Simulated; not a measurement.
## Sr7CdO8 (random rock-salt alloy of CdO and SrO): gap against volume, fitted and tested on a withheld row

System: Sr7CdO8 (random rock-salt alloy of CdO and SrO), 28 Sr, 32 O and 4 Cd in the cell. Rock-salt CdO, 2 x 2 x 2 conventional cells, 28 of 32 Cd sites given to Sr at random (x = 0.875), lattice by Vegard's rule (a = 5.102 A); displaced by a Gaussian of 0.02 A. From the study “Random rock-salt alloy of CdO and SrO: a scan of the volume by script”.

Method: Kohn-Sham DFT, PBEsol, PAW set soft_1, plane waves. One k-point samples the zone, so gaps and level spacings can miss the band edges. With the ions carried along unrelaxed the modulus tends to lie above the relaxed one. Local and semilocal functionals put gaps too low.

The atoms were relaxed once at the start and then carried along with the cell. A modulus read from these rows is that of clamped ions, which lies above the relaxed one where the sites aren't fixed by symmetry.

Results; the value marked ? is withheld:

| volume (Å³/atom) | gap (eV) |
| --- | --- |
| 15.438 | 2.7646 |
| 15.936 | 2.6008 |
| 16.434 | 2.4448 |
| 16.932 | 2.2966 |
| 17.43 | ? |
| 17.928 | 2.0252 |
| 18.426 | 1.9006 |

**Question.** Fit the rows given and predict the gap at volume = 17.43 Å³/atom.

**Law.** While the same band edges bound the gap, it moves smoothly with the deformation; a parabola in u = ln(V/16.932) holds the slope and its change. In symbols, E_g = c0 + c1 u + c2 u², with gap in eV.

**Fit.** Least squares on 6 rows gives c0 = 2.29712, c1 = -4.87127 and c2 = 2.10372.

| volume (Å³/atom) | u | computed | fit | computed − fit |
| --- | --- | --- | --- | --- |
| 15.438 | -0.092373 | 2.7646 | 2.76505 | -0.00045 |
| 15.936 | -0.060625 | 2.6008 | 2.60017 | 0.00063 |
| 16.434 | -0.029853 | 2.4448 | 2.44442 | 0.00038 |
| 16.932 | 0 | 2.2966 | 2.29712 | -0.00052 |
| 17.928 | 0.057158 | 2.0252 | 2.02556 | -0.00036 |
| 18.426 | 0.084557 | 1.9006 | 1.90026 | 0.00034 |

The slope at u = 0 is -4.87 eV per unit of ln V, the volume deformation potential of the gap.

**Prediction.** At volume = 17.43 Å³/atom, u = 0.028988, so the law predicts 2.15768 eV. The computed value is 2.1571 eV, 0.00058 below the prediction (under 0.1 % of it). The row lies between fitted rows, so this is an interpolation. The miss is 1.3 times the rms residual of the fit, 0.00046.

Wall times in the study that this comes from, which may hold more runs than are used here (single point, PBEsol, Sr7CdO8, 64 atoms, k-mesh 1×1×1, cutoff 420 eV): 7 runs, 12 to 13 s each, on 4 threads of Arm Neoverse V1, shared host.

[Hosts, paths, dates, database ids (printed as entryN), source tags and the programs' standing remarks are cut or masked in the printed files.]

[Scripts of this kind were picked in part by their result: those with far moves, changed bonds, near-zero gaps or large misses at database cells are mostly left out.]
